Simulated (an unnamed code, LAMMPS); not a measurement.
**Liquid Mg at 1150 K (73 atoms): cheaper and dearer calculations compared**

One fixed geometry of liquid Mg at 1150 K (73 atoms) is solved on a ladder of settings. A setting counts as converged where the r.m.s. difference of forces stays under 1 % of the r.m.s. force.

Program: the unnamed code. Level of theory: Kohn-Sham DFT, PBE, PAW (set soft_2), plane waves. Results are calculated unless marked as measured.

**1. The starting structure**

The cell holds 73 atoms: 73 Mg. Cell: a = 12.753 Å, b = 12.753 Å, c = 12.753 Å, α = 90.0°, β = 90.0°, γ = 90.0°. 73 atoms (73 Mg) placed at random at 1.59 g/cm³, melted at 1150 K for 10 ps at fixed volume with the EAM Mg potential (Sun et al., Phys. Rev. B 73, 024116 (2006)). Snapshot at the end of a hold of 10 ps at 1150 K and zero pressure.

What the set-up can't give: The network of bonds at the start is that of the classical potential that made the cell, and needn't be the one that DFT or experiment would give.

**2. Making the structure**

A classical potential supplies the starting structure, since it reaches far longer times than DFT.

This step: classical MD, EAM Mg potential (Sun et al., Phys. Rev. B 73, 024116 (2006)) (LAMMPS 22 Jul 2025 - Update 4).

File in.lmp:

```
# melt-quench of Mg73
units metal
atom_style atomic
boundary p p p
region box block 0 12.2852 0 12.2852 0 12.2852
create_box 1 box
mass 1 24.3050   # Mg
create_atoms 1 random 73 767202 NULL overlap 2.12 maxtry 2000
pair_style eam/fs
pair_coeff * * Mg_mm.eam.fs Mg
neigh_modify delay 0 every 1 check yes
thermo_style custom step time temp pe press density
thermo_modify norm yes
timestep 0.002
thermo 100
min_style cg
minimize 1e-4 1e-4 200 2000
reset_timestep 0
velocity all create 1150 767203 mom yes dist gaussian
fix lim all nve/limit 0.05
fix lan all langevin 1150 1150 0.2 767204 zero yes
thermo 500
run 1000 post no
unfix lim
unfix lan
thermo 833
fix md all nvt temp 1150 1150 0.2
run 5000 post no
unfix md
compute msd all msd com yes
thermo 1250
fix md all npt temp 1150 1150 0.2 iso 0 0 2
run 5000 post no
print "== T1150: mean square displacement over the hold $(c_msd[4]:%.2f) A^2"
unfix md
uncompute msd
write_dump all custom T1150.dump id type xs ys zs modify sort id
```

Started as:

```bash
lmp -in in.lmp -log none -nocite
```

Numbers of over 12 decimals in the logs are rounded to 6 here.

The log of the run:

```text
LAMMPS (22 Jul 2025 - Update 4)
Created orthogonal box = (0 0 0) to (12.2852 12.2852 12.2852)
Created 73 atoms
   Step          Time           Temp          PotEng         Press         Density
         0   0              0             -0.59207626     70772.763      1.5889889
        94   0.188          0             -1.4144591     -21286.982      1.5889889
Minimization stats:
  Stopping criterion = energy tolerance
  Energy initial, next-to-last, final =
    -0.592076262310856   -1.4143411371828  -1.41445905933969
  Force two-norm initial, final = 17.058369 0.18794901
[... 13 lines left out ...]
      5831   11.662         985.27803     -1.2437248      8298.5972      1.5889889
[... 1 line left out ...]
   Step          Time           Temp          PotEng         Press         Density
[... 2 lines left out ...]
      7500   15             1264.916      -1.1982591     -260.31982      1.4848477
      8750   17.5           1003.8491     -1.1801452      7260.6597      1.4924981
     10000   20             1155.6951     -1.2191738      687.98829      1.4569563
     11000   22             1162.707      -1.215479      -4455.8739      1.4203644
== T1150: mean square displacement over the hold 56.50 A^2
```

**3. Plane-wave single point**

The first run fixes the reference, at a cutoff of 420 eV.

File input.yaml:

```yaml
crystal:
  lattice:
    - [12.7533, 0.0, 0.0]
    - [0.0, 12.7533, 0.0]
    - [0.0, 0.0, 12.7533]
  atoms:
    - { symbol: Mg, position: [0.79643, 0.66388, 0.96632] }
    - { symbol: Mg, position: [0.92499, 0.77678, 0.12276] }
    - { symbol: Mg, position: [0.8532, 0.95916, 0.96891] }
    - { symbol: Mg, position: [0.08074, 0.97796, 0.07202] }
    - { symbol: Mg, position: [0.5511, 0.06003, 0.58843] }
    - { symbol: Mg, position: [0.14718, 0.54321, 0.30914] }
    - { symbol: Mg, position: [0.44565, 0.03991, 0.06323] }
    - { symbol: Mg, position: [0.02257, 0.03214, 0.46029] }
    - { symbol: Mg, position: [0.93099, 0.14941, 0.06701] }
    - { symbol: Mg, position: [0.52226, 0.71234, 0.40168] }
    - { symbol: Mg, position: [0.68136, 0.12411, 0.97099] }
    - { symbol: Mg, position: [0.84028, 0.45498, 0.91966] }
    - { symbol: Mg, position: [0.41956, 0.73031, 0.6458] }
    - { symbol: Mg, position: [0.97864, 0.79009, 0.35236] }
    - { symbol: Mg, position: [0.53917, 0.94486, 0.33005] }
    - { symbol: Mg, position: [0.64042, 0.57645, 0.80495] }
    - { symbol: Mg, position: [0.71113, 0.34056, 0.10004] }
    - { symbol: Mg, position: [0.48777, 0.79435, 0.1594] }
    - { symbol: Mg, position: [0.79592, 0.6912, 0.55204] }
    - { symbol: Mg, position: [0.8151, 0.2361, 0.82383] }
    - { symbol: Mg, position: [0.68584, 0.87808, 0.08962] }
    - { symbol: Mg, position: [0.05977, 0.47154, 0.75041] }
    - { symbol: Mg, position: [0.55713, 0.46698, 0.31502] }
    - { symbol: Mg, position: [0.92582, 0.67766, 0.73348] }
    - { symbol: Mg, position: [0.79287, 0.3653, 0.45448] }
    - { symbol: Mg, position: [0.63602, 0.34948, 0.65352] }
    - { symbol: Mg, position: [0.90635, 0.87197, 0.5542] }
    - { symbol: Mg, position: [0.29594, 0.72515, 0.86509] }
    - { symbol: Mg, position: [0.33216, 0.28581, 0.93127] }
    - { symbol: Mg, position: [0.32431, 0.64754, 0.2233] }
    - { symbol: Mg, position: [0.24939, 0.15355, 0.45592] }
    - { symbol: Mg, position: [0.56573, 0.35809, 0.9246] }
    - { symbol: Mg, position: [0.2828, 0.36591, 0.32484] }
    - { symbol: Mg, position: [0.67816, 0.60127, 0.15387] }
    - { symbol: Mg, position: [0.23123, 0.05421, 0.91643] }
    - { symbol: Mg, position: [0.41543, 0.14927, 0.28601] }
    - { symbol: Mg, position: [0.43892, 0.32036, 0.4969] }
    - { symbol: Mg, position: [0.76446, 0.01337, 0.75278] }
    - { symbol: Mg, position: [0.78136, 0.97048, 0.38583] }
    - { symbol: Mg, position: [0.2598, 0.21496, 0.11622] }
    - { symbol: Mg, position: [0.80277, 0.12271, 0.57554] }
    - { symbol: Mg, position: [0.06473, 0.3537, 0.03593] }
    - { symbol: Mg, position: [0.83995, 0.95945, 0.20833] }
    - { symbol: Mg, position: [0.22703, 0.17105, 0.72787] }
    - { symbol: Mg, position: [0.22976, 0.36529, 0.61106] }
    - { symbol: Mg, position: [0.98635, 0.55999, 0.49095] }
    - { symbol: Mg, position: [0.99108, 0.00636, 0.76356] }
    - { symbol: Mg, position: [0.59201, 0.17302, 0.41468] }
    - { symbol: Mg, position: [0.47246, 0.5532, 0.9998] }
    - { symbol: Mg, position: [0.21056, 0.80396, 0.07112] }
    - { symbol: Mg, position: [0.91556, 0.53102, 0.15117] }
    - { symbol: Mg, position: [0.27958, 0.44996, 0.10994] }
    - { symbol: Mg, position: [0.84738, 0.45766, 0.67515] }
    - { symbol: Mg, position: [0.24236, 0.4558, 0.88091] }
    - { symbol: Mg, position: [0.63223, 0.11083, 0.20261] }
    - { symbol: Mg, position: [0.23072, 0.76459, 0.39736] }
    - { symbol: Mg, position: [0.71635, 0.79557, 0.8023] }
    - { symbol: Mg, position: [0.00671, 0.25963, 0.63545] }
    - { symbol: Mg, position: [0.60042, 0.55412, 0.55234] }
    - { symbol: Mg, position: [0.33555, 0.57802, 0.47108] }
    - { symbol: Mg, position: [0.05707, 0.33811, 0.39663] }
    - { symbol: Mg, position: [0.17676, 0.94682, 0.63366] }
    - { symbol: Mg, position: [0.85051, 0.18074, 0.29055] }
    - { symbol: Mg, position: [0.20261, 0.00223, 0.28309] }
    - { symbol: Mg, position: [0.04236, 0.79914, 0.89689] }
    - { symbol: Mg, position: [0.36535, 0.95755, 0.47275] }
    - { symbol: Mg, position: [0.73009, 0.75472, 0.31749] }
    - { symbol: Mg, position: [0.39521, 0.51753, 0.7283] }
    - { symbol: Mg, position: [0.47381, 0.30536, 0.11071] }
    - { symbol: Mg, position: [0.1693, 0.67293, 0.66873] }
    - { symbol: Mg, position: [0.63975, 0.845, 0.56907] }
    - { symbol: Mg, position: [0.79438, 0.56131, 0.39675] }
    - { symbol: Mg, position: [0.08783, 0.58119, 0.98812] }
kpoints:
  mp_grid: { grid: [2, 2, 2] }
hamiltonian:
  xc: pbe
scf:
  occupations: { method: fermi_dirac, width: 0.1 }
output:
  forces: true
  stress: true
  populations: true
  dos:
    method: { smearing: { sigma: 0.15 } }
    de: 0.1
    projected: { site_lists: { Mg: [Mg] } }
  eigenvalues: true
  write_density: true
  write_potential: true
  volumetric_format: npy
```

Started as:

```bash
dft run input.yaml --threads 8 --pin off --max-ram 15872MiB --backend cpu --events-out ev --progress --plain --runs-dir out
```

The log of the run:

```text
Engine: dft, x86_64-unknown-linux-gnu
Pseudopotentials: kind: paw
Pseudopotential: Mg, paw, valence charge 10, recommended cutoff 420 eV (normal), Mg.paw
[... 5 lines on functional and potentials left out ...]
Crystal: 73 atoms, lattice volume = 2074.282 Å³
Basis set: ecut = 420 eV, 40651 PW (Γ), exchange–correlation on 180×180×180 points (8 copies of the dense FFT grid, shifted against one another)
Bands: 438, of which v1, the nominal top of the filled ones, is band 365 counted from 1 (364 counted from 0)
Symmetry: 1 space group operations
Space group: P1 (ITA 1), of the structure as read, at distance tolerance 1.3e-4 Å
k-points: 8
[... 3 lines on functional and potentials left out ...]
Initial density: superposition of atomic densities (neutral atoms: chi_scale 0, normalization atom), corrected by the library's trained network
Initial wavefunctions: pseudopotential atomic-orbital guess
Functional: x = pbe(κ = 0.804, μ = 0.219515), c = pbe(β = 0.066725)
SCF iter   1: F=—  HF=-140415.673047 eV  |F-HF|=—  |Δ(HF+E_count)|=         —  Δρ=1.39e-3  dr2=7.73e-1  ethr=1.77e-3  ⟨swp⟩=9.9  Hψ=15155  notcnv=0  defer=10
preconditioner: auto → LDOS  [metal: Δε(μ)=0.007 eV  Ē_g=4.302 eV  σ=0.100 eV  W_gap=0.02  n_scr=436 (ndim 8)  ℏωp=9.9 eV  f_vac=0.022  D(μ)=38.98/eV (n_scr^D=250)  β→1.0]
SCF iter   2: F=—  HF=-140415.640334 eV  |F-HF|=—  |Δ(HF+E_count)|=   3.27e-2  Δρ=4.94e-4  dr2=1.98e-2  ethr=1.06e-4  ⟨swp⟩=1.0  Hψ=4032  notcnv=0  defer=10
SCF iter   3: F=—  HF=-140415.639648 eV  |F-HF|=—  |Δ(HF+E_count)|=   6.86e-4  Δρ=1.46e-4  dr2=1.30e-3  ethr=2.71e-6  ⟨swp⟩=2.0  Hψ=4058  notcnv=0  defer=10
SCF iter   4: F=—  HF=-140415.639631 eV  |F-HF|=—  |Δ(HF+E_count)|=   1.67e-5  Δρ=3.64e-5  dr2=6.47e-5  ethr=1.78e-7  ⟨swp⟩=2.0  Hψ=5015  notcnv=0  defer=10
SCF iter   5: F=—  HF=-140415.639427 eV  |F-HF|=—  |Δ(HF+E_count)|=   2.04e-4  Δρ=9.74e-6  dr2=3.27e-6  ethr=8.86e-9  ⟨swp⟩=2.0  Hψ=5909  notcnv=0  defer=10
SCF iter   6: F=—  HF=-140415.639427 eV  |F-HF|=—  |Δ(HF+E_count)|=   1.98e-8  Δρ=2.95e-6  dr2=2.33e-7  ethr=4.48e-10  ⟨swp⟩=2.0  Hψ=6391  notcnv=0  defer=10
SCF iter   7: F=-140415.639427 eV  HF=-140415.639427 eV  |F-HF|=3.55e-9  |Δ(HF+E_count)|=   1.64e-8  Δρ=6.84e-7  dr2=1.59e-8  ethr=1.37e-11  ⟨swp⟩=15.5  Hψ=23265  notcnv=0
SCF 1 converged in 7 iterations: F = -140415.639427 eV  dr2 = 1.59e-8
  greatest PAW one-centre occupation: 1.000 electrons in one spin orbital (limit 2), on the Mg atom at site 71 (counted from 0), in its partial waves of l = 0
SCF converged after 7 iterations
Free energy (F): -140415.639427 eV
Harris-Foulkes:  -140415.639427 eV  (|F-HF|=3.55e-9)
Internal energy: -140414.321163 eV  (E = F + TS)
E sigma→0 (E₀):  -140414.980295 eV
Entropy (-TS):   -1.318264 eV (-18.058 meV/atom)
Fermi energy:    3.936579 eV
--- Per-component energies (eV) ---
  E_band       = -27396.263398
  E_kinetic    = 5416.959626
  E_local      = -131568.502217  (includes V_loc(G=0)·N_el)
  E_nonlocal   = 7003.900064
  E_hartree    = 48237.909545
  E_xc         = -2036.530419
  E_vxc        = -2625.963769  (∫ρ·V_xc dr)
  E_paw        = -21370.521830  (= ΣΔE_a)
  E_vpaw       = -2098.460957  (= ΣTr[D̂ρ^β])
  E_aug_tail   = -0.000217  (compensation charges beyond the density's cutoff)
  E_ewald      = -46097.535714
  E_smearing   = -1.318264  (= −TS)
  E_closure    = -0.000000  (closes the sum)
  Σ components = -140415.639427   (vs F -140415.639427, Δ=0.00e0)
--- Forces (eV/Å), atoms counted from 1 ---
  atom   1  Mg     0.25581223     0.50087470    -0.01550188
  atom   2  Mg     0.36210946    -0.45610718    -0.19543871
  atom   3  Mg     0.36797883    -0.38292599    -0.57635796
  atom   4  Mg    -0.55789290     0.17559767     0.26718921
  atom   5  Mg    -0.06551930    -0.06137707     0.79249496
  atom   6  Mg    -0.78153583     0.33934585    -0.19068715
  atom   7  Mg    -0.05208914    -0.05400238     0.01381104
  atom   8  Mg     0.13172509     0.57652893    -0.36119530
  atom   9  Mg    -0.20877846     0.69881029    -0.07253308
  atom  10  Mg    -0.51281500     0.05590102    -0.20729091
  atom  11  Mg    -0.36655508    -0.08401506     0.13416771
  atom  12  Mg     0.28679969    -0.45001604    -0.05964078
  atom  13  Mg     0.14461434     0.44916319    -0.26068279
  atom  14  Mg     0.14058784    -0.14845788    -0.09779601
[...]
atom  72  Mg    -0.55002486    -0.17939094    -1.73710520
  atom  73  Mg    -0.30013366     0.48459903     0.13688852
  max |Σ_I F_I| component: 7.44e-6 eV/Å
--- Stress (GPa, compression-positive) ---
       -1.110399       0.168727      -0.221371
        0.168727      -0.262527      -0.299554
       -0.221371      -0.299554      -0.352100
  P = ⅓ Tr σ = -0.5750 GPa (-5.750 kbar)
--- Band table (eV; the first three rows and the last of 8) ---
  k-point 0: bands = ["-72.5165", "-72.5122", "-72.4999", "-72.4839", [... 422 levels ...], "6.9331", "6.9369", "6.9597", "7.0255", "7.0359", "7.0762", "7.1354", "7.1688", "7.2353", "7.2561", "7.2748", "7.3426"]
[...]
--- Löwdin populations: 73 sites ---
  site symbol       q [e]
     0     Mg      9.4988
     1     Mg      9.5039
     2     Mg      9.4704
[...]
72     Mg      9.4903
  spilling = 0.049686 (of n_electrons = 730.000000)
```

Run time: 1.9 min. Hardware: 8 threads of Intel Xeon Platinum 8375C at 2.90GHz (Ice Lake), shared host; peak memory 12 GiB; 13 min of CPU time.

The column dr2 measures how far the density is from self-consistency, as an energy; F and HF (Harris–Foulkes) agree once it is small.

The program notes that it cut back its work space to fit the memory limit.

The run gave:

- free energy: -140415.6394 eV
- free energy per atom: -1923.5019 eV/atom
- SCF cycles: 7
- pressure: -0.575 GPa
- r.m.s. force component: 0.457 eV/Å
- longest force: 2.376 eV/Å
- Fermi energy: 3.937 eV
- levels partly filled by over 2 per cent: 130
- spilling of the projection: 0.04969

The r.m.s. force component of 0.46 eV/Å and the pressure of -0.58 GPa set the scale for the differences below.

**4. Cutoff 350 eV**

The basis is cut, and this run measures the price in accuracy. It goes from 420 to 350 eV.

Edit input.yaml of step 3 so:

```diff
@@ -22,4 +22,3 @@
   eigenvalues: true
-  write_density: true
-  write_potential: true
-  volumetric_format: npy
+basis:
+  ecutwfc: "350 eV"
```

The log of the run:

```text
Warning: basis.ecutwfc = 350 eV is below the records' recommended 420 eV, and the density's cutoff is lower with it unless basis.ecutrho_ratio is high enough to keep the records' density cutoff: compare with a run at a higher cutoff
[...]
Crystal: 73 atoms, lattice volume = 2074.282 Å³
Basis set: ecut = 350 eV, 31031 PW (Γ), exchange–correlation on 160×160×160 points (8 copies of the dense FFT grid, shifted against one another)
Bands: 438, of which v1, the nominal top of the filled ones, is band 365 counted from 1 (364 counted from 0)
Symmetry: 1 space group operations
[...]
k-points: 8
[...]
SCF iter   1: F=—  HF=-140415.596212 eV  |F-HF|=—  |Δ(HF+E_count)|=         —  Δρ=1.39e-3  dr2=7.75e-1  ethr=1.77e-3  ⟨swp⟩=9.9  Hψ=15526  notcnv=0  defer=7
[...]
SCF iter   6: F=—  HF=-140415.561096 eV  |F-HF|=—  |Δ(HF+E_count)|=   2.09e-7  Δρ=2.71e-6  dr2=2.22e-7  ethr=4.16e-10  ⟨swp⟩=2.0  Hψ=6396  notcnv=0  defer=7
SCF iter   7: F=-140415.561096 eV  HF=-140415.561096 eV  |F-HF|=3.67e-9  |Δ(HF+E_count)|=   1.98e-8  Δρ=6.68e-7  dr2=1.36e-8  ethr=1.37e-11  ⟨swp⟩=11.0  Hψ=14334  notcnv=0
SCF 1 converged in 7 iterations: F = -140415.561096 eV  dr2 = 1.36e-8
[...]
SCF converged after 7 iterations
Free energy (F): -140415.561096 eV
[...]
Internal energy: -140414.242882 eV  (E = F + TS)
E sigma→0 (E₀):  -140414.901989 eV
Entropy (-TS):   -1.318215 eV (-18.058 meV/atom)
Fermi energy:    3.936549 eV
[...]
Σ components = -140415.561096   (vs F -140415.561096, Δ=0.00e0)
--- Forces (eV/Å), atoms counted from 1 ---
  atom   1  Mg     0.25583043     0.50100492    -0.01548146
  atom   2  Mg     0.36211405    -0.45614631    -0.19535437
  atom   3  Mg     0.36797534    -0.38294576    -0.57658099
  atom   4  Mg    -0.55795494     0.17570083     0.26721230
[...]
atom  73  Mg    -0.30002119     0.48464674     0.13684402
  max |Σ_I F_I| component: 7.08e-6 eV/Å
--- Stress (GPa, compression-positive) ---
       -1.111779       0.168855      -0.221367
        0.168855      -0.263905      -0.299534
       -0.221367      -0.299534      -0.353368
  P = ⅓ Tr σ = -0.5764 GPa (-5.764 kbar)
--- Band table (eV; the first three rows and the last of 8) ---
[...]
--- Löwdin populations: 73 sites ---
  site symbol       q [e]
     0     Mg      9.4987
     1     Mg      9.5038
     2     Mg      9.4702
[...]
72     Mg      9.4901
  spilling = 0.049699 (of n_electrons = 730.000000)
```

The job ended after 91 s (8 threads; peak memory 12 GiB; 11 min of CPU time).

The program notes that the cutoff lies under the one recommended for these potentials.

Forces differ from the reference by 0.15 meV/Å r.m.s., 0.032 % of their size, well within a tolerance of 1 %; the energy by +1.1 meV/atom.

**5. Cutoff 600 eV**

The basis is enlarged, to see how much basis error the reference still holds. It goes from 420 to 600 eV.

Edit input.yaml of step 4 so:

```diff
@@ -18,3 +18,3 @@
   dos:
-    method: { smearing: { sigma: 0.15 } }
+    method: { smearing: { sigma: 0.1 } }
     de: 0.1
@@ -23,2 +23,2 @@
 basis:
-  ecutwfc: "350 eV"
+  ecutwfc: "600 eV"
```

The log of the run:

```text
[...]
Crystal: 73 atoms, lattice volume = 2074.282 Å³
Basis set: ecut = 600 eV, 68999 PW (Γ), exchange–correlation on 216×216×216 points (8 copies of the dense FFT grid, shifted against one another)
Bands: 438, of which v1, the nominal top of the filled ones, is band 365 counted from 1 (364 counted from 0)
Symmetry: 1 space group operations
[...]
k-points: 8
[...]
SCF iter   1: F=—  HF=-140415.693260 eV  |F-HF|=—  |Δ(HF+E_count)|=         —  Δρ=1.40e-3  dr2=7.92e-1  ethr=1.77e-3  ⟨swp⟩=9.9  Hψ=15149  notcnv=0  defer=11
[...]
SCF iter   6: F=—  HF=-140415.653796 eV  |F-HF|=—  |Δ(HF+E_count)|=   1.29e-7  Δρ=2.82e-6  dr2=2.62e-7  ethr=3.89e-10  ⟨swp⟩=2.0  Hψ=6389  notcnv=0  defer=12
SCF iter   7: F=-140415.653796 eV  HF=-140415.653796 eV  |F-HF|=2.04e-9  |Δ(HF+E_count)|=   1.82e-8  Δρ=6.20e-7  dr2=1.34e-8  ethr=1.37e-11  ⟨swp⟩=11.6  Hψ=14722  notcnv=0
SCF 1 converged in 7 iterations: F = -140415.653796 eV  dr2 = 1.34e-8
[...]
SCF converged after 7 iterations
Free energy (F): -140415.653796 eV
[...]
Internal energy: -140414.335518 eV  (E = F + TS)
E sigma→0 (E₀):  -140414.994657 eV
Entropy (-TS):   -1.318278 eV (-18.059 meV/atom)
Fermi energy:    3.936471 eV
[...]
Σ components = -140415.653796   (vs F -140415.653796, Δ=0.00e0)
--- Forces (eV/Å), atoms counted from 1 ---
  atom   1  Mg     0.25580023     0.50085117    -0.01550345
  atom   2  Mg     0.36202614    -0.45605517    -0.19543613
  atom   3  Mg     0.36794677    -0.38289446    -0.57627627
  atom   4  Mg    -0.55790612     0.17555733     0.26715118
[...]
atom  73  Mg    -0.30011055     0.48453081     0.13686655
  max |Σ_I F_I| component: 6.97e-6 eV/Å
--- Stress (GPa, compression-positive) ---
       -1.111397       0.168713      -0.221350
        0.168713      -0.263612      -0.299536
       -0.221350      -0.299535      -0.353166
  P = ⅓ Tr σ = -0.5761 GPa (-5.761 kbar)
--- Band table (eV; the first three rows and the last of 8) ---
[...]
--- Löwdin populations: 73 sites ---
  site symbol       q [e]
     0     Mg      9.4988
     1     Mg      9.5039
     2     Mg      9.4703
[...]
72     Mg      9.4903
  spilling = 0.049688 (of n_electrons = 730.000000)
```

It took 3.1 min on 8 threads; peak memory 12 GiB.

Forces differ from the reference by 0.05 meV/Å r.m.s., 0.011 % of their size, well within a tolerance of 1 %; the energy by -0.20 meV/atom. It took 3.1 min and 7 cycles; the reference's time can't be set against it, since the two runs asked for unlike analyses.

(Part 1 of 2 ends here.)

[Logs are printed without paths, hosts, clocks, repeated set-up lines and the standing remarks that a program may print on its own settings, such as how far it seeks lower states.]

[Hosts, paths, dates, database ids (printed as entryN), source tags and the programs' standing remarks are cut or masked in the printed files.]
